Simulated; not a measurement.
# Hyperfine shifts in Sr2LiFeO3F from spin-polarised DFT

Wanted: contact shifts and dipolar anisotropies of 7Li, 19F and 17O in paramagnetic Sr2LiFeO3F at 320 K.

Program: an electronic-structure code. Level of theory: DFT, PBE+U, plane-wave PAW, default files (PAW set soft_2), collinear spin, scalar-relativistic. Results are calculated unless marked as measured.

## Step 1: Set-up

The cell holds 16 atoms: 4 Sr, 2 Fe, 2 F, 6 O and 2 Li. Its edges and angles: a = 8.023 Å, b = 4.094 Å, c = 6.929 Å, α = 90.2°, β = 90.5°, γ = 90.2°.

The cell is a computed entry of the Materials Project; it need not be the form that is stable at ambient conditions. The run's cell holds 16 atoms, a multiple of the primitive cell, so that one ion can be reversed against another. The atoms were relaxed beforehand at this level of theory at fixed cell, with all moments parallel.

## Step 2: Saturated spin state

With all Fe moments parallel, the spin density at each nucleus is that of the fully magnetised paramagnet. A Hubbard U holds the open shell closer to the ion than the plain functional does, which changes how much spin reaches the ligands.

File input.yaml:

```yaml
crystal:
  lattice:
    - [8.02298718, 0.0, 0.0]
    - [-0.01373203, 4.09390178, 0.0]
    - [-0.0613123, -0.02616166, 6.92821119]
  atoms:
    - { symbol: Sr, position: [0.2021204067, 0.5894916564, 0.7392445577] }
    - { symbol: Sr, position: [0.7021204067, 0.5894916564, 0.7392445577] }
    - { symbol: Sr, position: [0.2039032623, 0.5894443611, 0.2532793819] }
    - { symbol: Sr, position: [0.7039032623, 0.5894443611, 0.2532793819] }
    - { symbol: Fe, position: [0.4519806028, 0.0905309077, 0.9928033227], spin: 4.0 }
    - { symbol: Fe, position: [0.9519806028, 0.0905309077, 0.9928033227], spin: 4.0 }
    - { symbol: F, position: [0.2007903558, 0.0906656457, 0.4613870464] }
    - { symbol: F, position: [0.7007903558, 0.0906656457, 0.4613870464] }
    - { symbol: O, position: [0.4509488702, 0.591074344, 0.519080604] }
    - { symbol: O, position: [0.9509488702, 0.591074344, 0.519080604] }
    - { symbol: O, position: [0.452062829, 0.5903418601, 0.024389386] }
    - { symbol: O, position: [0.952062829, 0.5903418601, 0.024389386] }
    - { symbol: O, position: [0.2019961453, 0.0901719835, 0.9642678796] }
    - { symbol: O, position: [0.7019961453, 0.0901719835, 0.9642678796] }
    - { symbol: Li, position: [0.4528640279, 0.0886502415, 0.4992508217] }
    - { symbol: Li, position: [0.9528640279, 0.0886502415, 0.4992508217] }
magnetization:
  spin_polarized: true
kpoints:
  mp_grid: { grid: [3, 6, 4] }
scf:
  lower_state_search: "off"
  occupations: { method: fermi_dirac, width: 0.02 }
hamiltonian:
  xc: pbe
  hubbard: [{ species: Fe, l: d, u_eff: 4 }]
output:
  efg:
    contact_densities: true
    quadrupole_moments_barn: { Sr: 0.305, O: -0.02558, Li: -0.0401 }
  forces: false
  write_density: true
  write_potential: true
  elf: true
  volumetric_format: npy
```

On the command line:

```console
$ dft run input.yaml --threads 4 --pin off --max-ram 8192MiB --backend cpu --events-out ev --progress --plain --runs-dir out
```

Numbers of over 12 decimals in the logs are rounded to 6 here.

What it wrote:

```text
[a pick of lines, long numbers rounded; other set-up, energy and force rows are left out]
Functional definition: PBE
Crystal: 16 atoms, lattice volume = 227.559 Å³
Basis set: ecut = 420 eV, 4447 PW (Γ)
Symmetry: 2 space group operations
Magnetic group: BNS 1.1 (UNI 1), of the structure as read, at distance tolerance 6.1e-5 Å
k-points: 38 of 72 (time reversal used)
Functional: x = pbe(κ = 0.804, μ = 0.219515), c = pbe(β = 0.066725)
SCF iter   1: F=—  HF=-28611.420219 eV  |F-HF|=—  |Δ(HF+E_count)|=         —  Δρ=3.27e-1 (↑1.68e-1 ↓3.27e-1)  dr2=6.95e2  dr2_m=3.14e1  M=0.846 μB ∫|m|=1.247 μB  β_m=0.30  ethr=3.10e-3  ⟨swp⟩=8.2  Hψ=30688  notcnv=0  defer=130
preconditioner: auto → Kerker (q_TF=auto, 2.479 Å⁻¹)  [metal: Δε(μ)=0.001 eV  Ē_g=13.354 eV  σ=0.020 eV  W_gap=0.02  n_scr=60 (ndim 8)  ℏωp=24.6 eV  f_vac=0.000  D(μ)=20.52/eV (n_scr^D=266)]
SCF iter   2: F=—  HF=-28594.950625 eV  |F-HF|=—  |Δ(HF+E_count)|=    1.65e1  Δρ=1.08e-1 (↑1.04e-1 ↓1.08e-1)  dr2=7.84e1  dr2_m=2.40e-1  M=8.095 μB ∫|m|=8.968 μB  β_m=0.30  ethr=3.10e-3  ⟨swp⟩=5.7  Hψ=19434  notcnv=0  defer=841
SCF iter   3: F=—  HF=-28583.033442 eV  |F-HF|=—  |Δ(HF+E_count)|=    1.19e1  Δρ=5.82e-2 (↑3.55e-2 ↓5.82e-2)  dr2=1.54e1  dr2_m=5.85e-1  M=8.029 μB ∫|m|=8.888 μB  β_m=0.30  ethr=3.10e-3  ⟨swp⟩=3.8  Hψ=14352  notcnv=0  defer=947
SCF iter   4: F=—  HF=-28581.612765 eV  |F-HF|=—  |Δ(HF+E_count)|=    1.42e0  Δρ=2.97e-2 (↑1.70e-2 ↓2.97e-2)  dr2=3.87e0  dr2_m=3.64e-1  M=8.000 μB ∫|m|=8.443 μB  β_m=0.40  ethr=3.10e-3  ⟨swp⟩=3.2  Hψ=13176  notcnv=0  defer=918
SCF iter   5: F=—  HF=-28582.155162 eV  |F-HF|=—  |Δ(HF+E_count)|=   5.42e-1  Δρ=1.68e-2 (↑9.60e-3 ↓1.68e-2)  dr2=1.91e0  dr2_m=1.15e-1  M=8.000 μB ∫|m|=8.282 μB  β_m=0.60  ethr=3.02e-3  ⟨swp⟩=2.3  Hψ=9871  notcnv=0  defer=910
SCF iter   6: F=—  HF=-28582.249716 eV  |F-HF|=—  |Δ(HF+E_count)|=   9.46e-2  Δρ=6.96e-3 (↑5.17e-3 ↓6.96e-3)  dr2=5.14e-1  dr2_m=1.08e-2  M=8.000 μB ∫|m|=8.134 μB  β_m=0.63  ethr=1.49e-3  ⟨swp⟩=3.3  Hψ=11162  notcnv=0  defer=903
SCF iter   7: F=—  HF=-28582.167360 eV  |F-HF|=—  |Δ(HF+E_count)|=   8.24e-2  Δρ=3.27e-3 (↑2.69e-3 ↓3.27e-3)  dr2=2.12e-1  dr2_m=3.68e-3  M=8.000 μB ∫|m|=8.112 μB  β_m=0.81  ethr=4.01e-4  ⟨swp⟩=2.2  Hψ=9873  notcnv=0  defer=913
SCF iter   8: F=—  HF=-28582.136625 eV  |F-HF|=—  |Δ(HF+E_count)|=   3.07e-2  Δρ=1.14e-3 (↑1.13e-3 ↓1.14e-3)  dr2=3.60e-2  dr2_m=5.57e-5  M=8.000 μB ∫|m|=8.097 μB  β_m=0.90  ethr=1.66e-4  ⟨swp⟩=3.1  Hψ=8414  notcnv=0  defer=913
SCF iter   9: F=—  HF=-28582.132618 eV  |F-HF|=—  |Δ(HF+E_count)|=   4.01e-3  Δρ=9.69e-4 (↑9.69e-4 ↓9.62e-4)  dr2=1.51e-2  dr2_m=1.84e-4  M=8.000 μB ∫|m|=8.100 μB  β_m=0.87  ethr=2.81e-5  ⟨swp⟩=2.1  Hψ=9904  notcnv=0  defer=914
SCF iter  10: F=—  HF=-28582.130091 eV  |F-HF|=—  |Δ(HF+E_count)|=   2.53e-3  Δρ=4.91e-4 (↑4.33e-4 ↓4.91e-4)  dr2=4.24e-3  dr2_m=2.64e-5  M=8.000 μB ∫|m|=8.100 μB  β_m=0.93  ethr=1.18e-5  ⟨swp⟩=2.9  Hψ=10134  notcnv=0  defer=914
[...]
SCF iter  12: F=—  HF=-28582.128968 eV  |F-HF|=—  |Δ(HF+E_count)|=   1.31e-4  Δρ=2.60e-4 (↑2.36e-4 ↓2.60e-4)  dr2=6.61e-4  dr2_m=4.63e-6  M=8.000 μB ∫|m|=8.103 μB  β_m=0.87  ethr=9.17e-7  ⟨swp⟩=2.0  Hψ=8991  notcnv=0  defer=914
SCF iter  13: F=—  HF=-28582.128884 eV  |F-HF|=—  |Δ(HF+E_count)|=   8.44e-5  Δρ=1.69e-4 (↑1.69e-4 ↓1.25e-4)  dr2=2.02e-4  dr2_m=2.99e-6  M=8.000 μB ∫|m|=8.103 μB  β_m=0.78  ethr=5.16e-7  ⟨swp⟩=2.0  Hψ=10222  notcnv=0  defer=914
SCF iter  14: F=—  HF=-28582.128849 eV  |F-HF|=—  |Δ(HF+E_count)|=   3.44e-5  Δρ=6.13e-5 (↑5.39e-5 ↓6.13e-5)  dr2=5.27e-5  dr2_m=1.50e-7  M=8.000 μB ∫|m|=8.102 μB  β_m=0.74  ethr=1.57e-7  ⟨swp⟩=2.0  Hψ=10517  notcnv=0  defer=914
SCF iter  15: F=—  HF=-28582.129334 eV  |F-HF|=—  |Δ(HF+E_count)|=   4.85e-4  Δρ=2.39e-5 (↑2.39e-5 ↓2.28e-5)  dr2=6.90e-6  dr2_m=4.88e-8  M=8.000 μB ∫|m|=8.102 μB  β_m=0.87  ethr=4.11e-8  ⟨swp⟩=2.1  Hψ=8001  notcnv=0  defer=914
SCF iter  16: F=—  HF=-28582.129335 eV  |F-HF|=—  |Δ(HF+E_count)|=   4.69e-7  Δρ=1.58e-5 (↑1.47e-5 ↓1.58e-5)  dr2=1.94e-6  dr2_m=7.94e-9  M=8.000 μB ∫|m|=8.102 μB  β_m=0.82  ethr=5.39e-9  ⟨swp⟩=2.1  Hψ=8126  notcnv=0  defer=914
SCF iter  17: F=—  HF=-28582.129334 eV  |F-HF|=—  |Δ(HF+E_count)|=   1.19e-7  Δρ=5.27e-6 (↑5.26e-6 ↓5.27e-6)  dr2=5.27e-7  dr2_m=1.68e-9  M=8.000 μB ∫|m|=8.102 μB  β_m=0.89  ethr=1.52e-9  ⟨swp⟩=2.1  Hψ=9164  notcnv=0  defer=914
SCF iter  18: F=—  HF=-28582.129334 eV  |F-HF|=—  |Δ(HF+E_count)|=   5.38e-9  Δρ=4.05e-6 (↑4.05e-6 ↓3.83e-6)  dr2=1.98e-7  dr2_m=8.55e-10  M=8.000 μB ∫|m|=8.102 μB  β_m=0.89  ethr=4.11e-10  ⟨swp⟩=2.1  Hψ=8931  notcnv=0  defer=914
iter 19 met the thresholds in force, and the SCF goes on: an eigenvalue changes by 0.15 meV, over its tolerance of 0.07 meV (output.eigenvalues, Limitations)
SCF iter  19: F=-28582.129334 eV  HF=-28582.129334 eV  |F-HF|=2.75e-8  |Δ(HF+E_count)|=   1.76e-8  Δρ=2.15e-6 (↑2.11e-6 ↓2.15e-6)  dr2=4.35e-8  dr2_m=4.24e-10  M=8.000 μB ∫|m|=8.102 μB  β_m=0.87  ethr=7.81e-11  ⟨swp⟩=14.3  Hψ=29121  notcnv=0
SCF iter  20: F=-28582.129334 eV  HF=-28582.129334 eV  |F-HF|=5.86e-9  |Δ(HF+E_count)|=   1.67e-9  Δρ=1.21e-6 (↑8.24e-7 ↓1.21e-6)  dr2=1.34e-8  dr2_m=3.44e-10  M=8.000 μB ∫|m|=8.102 μB  ethr=3.40e-11  ⟨swp⟩=1.0  Hψ=15673  notcnv=0
SCF 1 converged in 20 iterations: F = -28582.129334 eV  dr2 = 1.34e-8
SCF converged after 20 iterations
an eigenvalue changed by more than its tolerance at an iteration that met the thresholds in force, so the SCF went on 1 time: the last check found none over its tolerance
Magnetization: 8.0000 μB (68.0000 up, 60.0000 down)
Absolute magnetization: 8.1026 μB (∫|ρ↑−ρ↓|, with the PAW one-centre terms)
Per-site moments (μB) at R_I (Å): [(0.000867036, 1.038116), (0.000867036, 1.038116), (0.000654498, 1.032817), (0.000654498, 1.032817), (3.344362, 0.830609), (3.344362, 0.830609), (-0.000675359, 0.828559), (-0.000675359, 0.828559), (-0.000401325, 0.842406), (-0.000401325, 0.842406), (0.119288, 0.848529), (0.119288, 0.848529), (0.116826, 0.830609), (0.116826, 0.830609), (-0.000381537, 0.828559), (-0.000381537, 0.828559)]
Free energy (F): -28582.129334 eV
Fermi energy:    9.223867 eV
--- PAW observables at the nuclei: V_zz in 10²¹ V/m², potentials from the cell's mean, atoms counted from 1 ---
  atom   1  Sr V_zz =    +5.650597   η = 0.2045   by run symmetry: allowed   C_q = +41.6724 MHz
            electrostatic potential = -5509.991859 V   contact ρ = 401065.319601 e/Å³   contact ρ_s (e/Å³): all electrons -0.060140, valence -0.059963
  atom   2  Sr V_zz =    +5.650597   η = 0.2045   by run symmetry: allowed   C_q = +41.6724 MHz
            electrostatic potential = -5509.991859 V   contact ρ = 401065.319601 e/Å³   contact ρ_s (e/Å³): all electrons -0.060140, valence -0.059963
  atom   3  Sr V_zz =    +6.385414   η = 0.1709   by run symmetry: allowed   C_q = +47.0916 MHz
            electrostatic potential = -5509.770938 V   contact ρ = 401064.373997 e/Å³   contact ρ_s (e/Å³): all electrons -0.073769, valence -0.073532
  atom   4  Sr V_zz =    +6.385414   η = 0.1709   by run symmetry: allowed   C_q = +47.0916 MHz
            electrostatic potential = -5509.770938 V   contact ρ = 401064.373997 e/Å³   contact ρ_s (e/Å³): all electrons -0.073769, valence -0.073532
  atom   5  Fe V_zz =    -1.492634   η = 0.7436   by run symmetry: allowed
            electrostatic potential = -3202.758432 V   contact ρ = 100566.871749 e/Å³   contact ρ_s (e/Å³): all electrons -2.918853, valence +5.706982
  atom   6  Fe V_zz =    -1.492634   η = 0.7436   by run symmetry: allowed
            electrostatic potential = -3202.758432 V   contact ρ = 100566.871749 e/Å³   contact ρ_s (e/Å³): all electrons -2.918853, valence +5.706982
  atom   7  F  V_zz =    +1.656464   η = 0.9334   by run symmetry: allowed
            electrostatic potential = -739.409216 V   contact ρ = 3126.882911 e/Å³   contact ρ_s (e/Å³): all electrons -0.012366, valence -0.014113
  atom   8  F  V_zz =    +1.656464   η = 0.9334   by run symmetry: allowed
            electrostatic potential = -739.409216 V   contact ρ = 3126.882911 e/Å³   contact ρ_s (e/Å³): all electrons -0.012366, valence -0.014113
  atom   9  O  V_zz =    -2.360309   η = 0.0625   by run symmetry: allowed   C_q = +1.4599 MHz
            electrostatic potential = -625.088691 V   contact ρ = 2157.014925 e/Å³   contact ρ_s (e/Å³): all electrons -0.014578, valence -0.014943
  atom  10  O  V_zz =    -2.360309   η = 0.0625   by run symmetry: allowed   C_q = +1.4599 MHz
            electrostatic potential = -625.088691 V   contact ρ = 2157.014925 e/Å³   contact ρ_s (e/Å³): all electrons -0.014578, valence -0.014943
  atom  11  O  V_zz =    +5.925188   η = 0.7499   by run symmetry: allowed   C_q = -3.6649 MHz
            electrostatic potential = -623.976215 V   contact ρ = 2157.234258 e/Å³   contact ρ_s (e/Å³): all electrons +1.020717, valence +1.181709
  atom  12  O  V_zz =    +5.925188   η = 0.7499   by run symmetry: allowed   C_q = -3.6649 MHz
            electrostatic potential = -623.976215 V   contact ρ = 2157.234258 e/Å³   contact ρ_s (e/Å³): all electrons +1.020717, valence +1.181709
  atom  13  O  V_zz =    -5.434561   η = 0.8370   by run symmetry: allowed   C_q = +3.3614 MHz
            electrostatic potential = -623.724299 V   contact ρ = 2157.048093 e/Å³   contact ρ_s (e/Å³): all electrons +0.983354, valence +1.143710
  atom  14  O  V_zz =    -5.434561   η = 0.8370   by run symmetry: allowed   C_q = +3.3614 MHz
            electrostatic potential = -623.724299 V   contact ρ = 2157.048093 e/Å³   contact ρ_s (e/Å³): all electrons +0.983354, valence +1.143710
  atom  15  Li V_zz =    -0.470863   η = 0.8757   by run symmetry: allowed   C_q = +0.4566 MHz
            electrostatic potential = -171.457644 V   contact ρ = 94.519948 e/Å³   contact ρ_s (e/Å³): all electrons -0.004303, valence -0.004014
  atom  16  Li V_zz =    -0.470863   η = 0.8757   by run symmetry: allowed   C_q = +0.4566 MHz
            electrostatic potential = -171.457644 V   contact ρ = 94.519948 e/Å³   contact ρ_s (e/Å³): all electrons -0.004303, valence -0.004014
--- Band table (eV; the first three rows and the last of 76) ---
  k-point 0 ↑: bands = ["-81.3224", "-81.3224", "-47.6783", "-47.6773", "-47.6415", "-47.6414", "-46.7403", "-46.7403", "-36.3241", "-36.3230", "-25.4293", "-25.4135", "-25.1973", "-25.1834", "-15.2026", "-15.1827", "-9.9913", "-9.5646", "-9.3608", "-8.9127", "-8.1357", "-7.9290", "-7.6010", "-7.5763", "-7.3882", "-7.3867", "-7.3370", "-7.3204", "-7.2957", "-7.1405", "-7.0362", "-6.9544", "-6.2601", "-5.9922", "1.303 [...]
  k-point 1 ↑: bands = ["-81.3224", "-81.3224", "-47.6783", "-47.6773", "-47.6415", "-47.6414", "-46.7403", "-46.7403", "-36.3241", "-36.3230", "-25.4261", "-25.4108", "-25.2007", "-25.1863", "-15.2021", "-15.1821", "-9.9633", "-9.5356", "-9.3418", "-8.9194", "-8.2837", "-8.0119", "-7.5920", "-7.5669", "-7.4119", "-7.3786", "-7.3306", "-7.3064", "-7.1509", "-7.1494", "-6.9600", "-6.9455", "-6.2980", "-6.0608", "1.303 [...]
  k-point 2 ↑: bands = ["-81.3224", "-81.3224", "-47.6783", "-47.6773", "-47.6415", "-47.6414", "-46.7403", "-46.7403", "-36.3241", "-36.3229", "-25.4228", "-25.4080", "-25.2042", "-25.1892", "-15.2015", "-15.1814", "-9.9337", "-9.5034", "-9.3222", "-8.9274", "-8.4043", "-8.0862", "-7.5821", "-7.5566", "-7.4381", "-7.3679", "-7.3415", "-7.3178", "-7.1625", "-6.9760", "-6.9637", "-6.8553", "-6.3443", "-6.1471", "1.302 [...]
  k-point 37 ↓: bands = ["-77.1013", "-77.1013", "-43.2644", "-43.2635", "-43.2484", "-43.2483", "-43.1751", "-43.1751", "-36.3247", "-36.3241", "-25.4174", "-25.4093", "-25.1929", "-25.1851", "-15.2114", "-15.2011", "-9.6376", "-9.4431", "-8.9852", "-8.7124", "-8.2327", "-8.1727", "-7.5597", "-7.5594", "-7.4724", "-7.3520", "-7.2641", "-7.2571", "-7.1691", "-7.0871", "-6.8646", "-6.8339", "-6.2700", "-6.1264", "2.93 [...]
Occupation matrices written to <dir>
```

The job ended after 1.7 min (4 threads of Arm Neoverse V1, shared host; peak memory 1.5 GiB; 6.7 min of CPU time).

The cell holds 8.00 μB on 2 Fe, so S = 2.00. The contact field is B = (2μ₀/3) μB ρ_s, 7.769 T for 1 e/Å³, and A_iso = γB/(2πS) sums over all ions. The valence part leaves out the polarisation of the shells that the files keep in the core (H has none; for Li and Na most or all inner electrons count as valence):

| site | atom | atoms in cell | links to Fe | field (T) | valence part (T) | A_iso (MHz) |
| --- | --- | --- | --- | --- | --- | --- |
| Li | 15 | 2 | no Fe linked through a nearest anion | -0.0334 | -0.0312 | -0.277 |
| F | 7 | 2 | no Fe within 3.2 Å | -0.0961 | -0.110 | -1.93 |
| O(1) | 9 | 2 | no Fe within 3.2 Å | -0.113 | -0.116 | 0.327 |
| O(2) | 11 | 2 | bonded to 2 Fe at 2.06 Å | 7.93 | 9.18 | -22.9 |
| O(3) | 13 | 2 | bonded to 2 Fe at 2.01 Å | 7.64 | 8.89 | -22.1 |
| Sr(1) | 1 | 2 | 4 Fe through links of 86 to 94° (8) | -0.467 | -0.466 | 0.432 |
| Sr(2) | 3 | 2 | 4 Fe through links of 86 to 94° (8) | -0.573 | -0.571 | 0.530 |

Spin density in the ac plane at fractional y = 0.089, with atoms of Fe and F and O and Li within 0.2 Å of it.

Ten even steps from '0' (0.0 e/Å³) to '9' (6.2 e/Å³), each cell a mean:
```
2000000015720000000157
0000000000000000000000
0000000000000000000000
0000000000000000000000
0000000000000000000000
0000000000000000000000
0000000000000000000000
0000000000000000000000
0000000000000000000000
0000000000000000000000
0000000000000000000000
0000000000000000000000
0000000000000000000000
0000000000000000000000
0000000000000000000000
0000000000000000000000
1000000001110000000011
3000000017930000000179
```
Columns run along a (8.0 Å), rows up along c (6.9 Å). Atoms in or near the plane, at fractional coordinates: Fe at (0.45, 0.99), Fe at (0.95, 0.99), F at (0.20, 0.46), F at (0.70, 0.46), O at (0.20, 0.96), O at (0.70, 0.96), Li at (0.45, 0.50), Li at (0.95, 0.50).

(Part 1 of 2 ends here.)

[Logs are printed without paths, hosts, clocks, repeated set-up lines and the standing remarks that a program may print on its own settings, such as how far it seeks lower states.]

[Hosts, paths, dates, database ids (printed as entryN), source tags and the programs' standing remarks are cut or masked in the printed files.]
